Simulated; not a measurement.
Computed results, one entry a study.

```xyz
5
Lattice="3.715 0.000 0.000 -1.857 3.217 0.000 0.000 0.000 23.849" Properties=species:S:1:pos:R:3 subject="Y2NS2 MXene monolayer in a perpendicular field" method="plane-wave DFT, r2SCAN-D4, built-in PAW (and 2 further levels or steps)" program="unnamed code" settings_of_one_run="cutoff 500 eV, 18×18×1 k-mesh, smearing width 0.05 eV, 1 layers, stack Y2NS2 MXene monolayer, PAW set soft 2" cost="10 runs, 6.9 min in all on 4 threads of Arm Neoverse V2, shared host (the runs of this entry)" notes="The program’s warnings: xc potential rough in thin density. The first relaxation ran with spin and lost its moment, and the later runs have none; other magnetic states were not tried. Spin-orbit coupling is left out. The MXene’s terminations sit over the metal atoms of its far layer; the site over carbon or nitrogen, which some compounds prefer, was not run." gap_without_field="none" work_function_upper_face="7.52 eV" equivalent_conductor_thickness_atoms_held="7.67 Å" equivalent_conductor_thickness_atoms_relaxed="7.67 Å"
S     0.000    2.145    9.000
Y     1.857    1.072   10.534
N     0.000    0.000   11.925
Y     0.000    2.145   13.315
S     1.857    1.072   14.849
```

[Logs are printed without paths, hosts, clocks, repeated set-up lines and the standing remarks that a program may print on its own settings, such as how far it seeks lower states.]

[Hosts, paths, dates, database ids (printed as entryN), source tags and the programs' standing remarks are cut or masked in the printed files.]

[Maps of the electrostatic potential energy from the program leave out the sawtooth potential of an applied field or a dipole correction, so their vacuum need not be flat; planar profiles and work functions include it.]
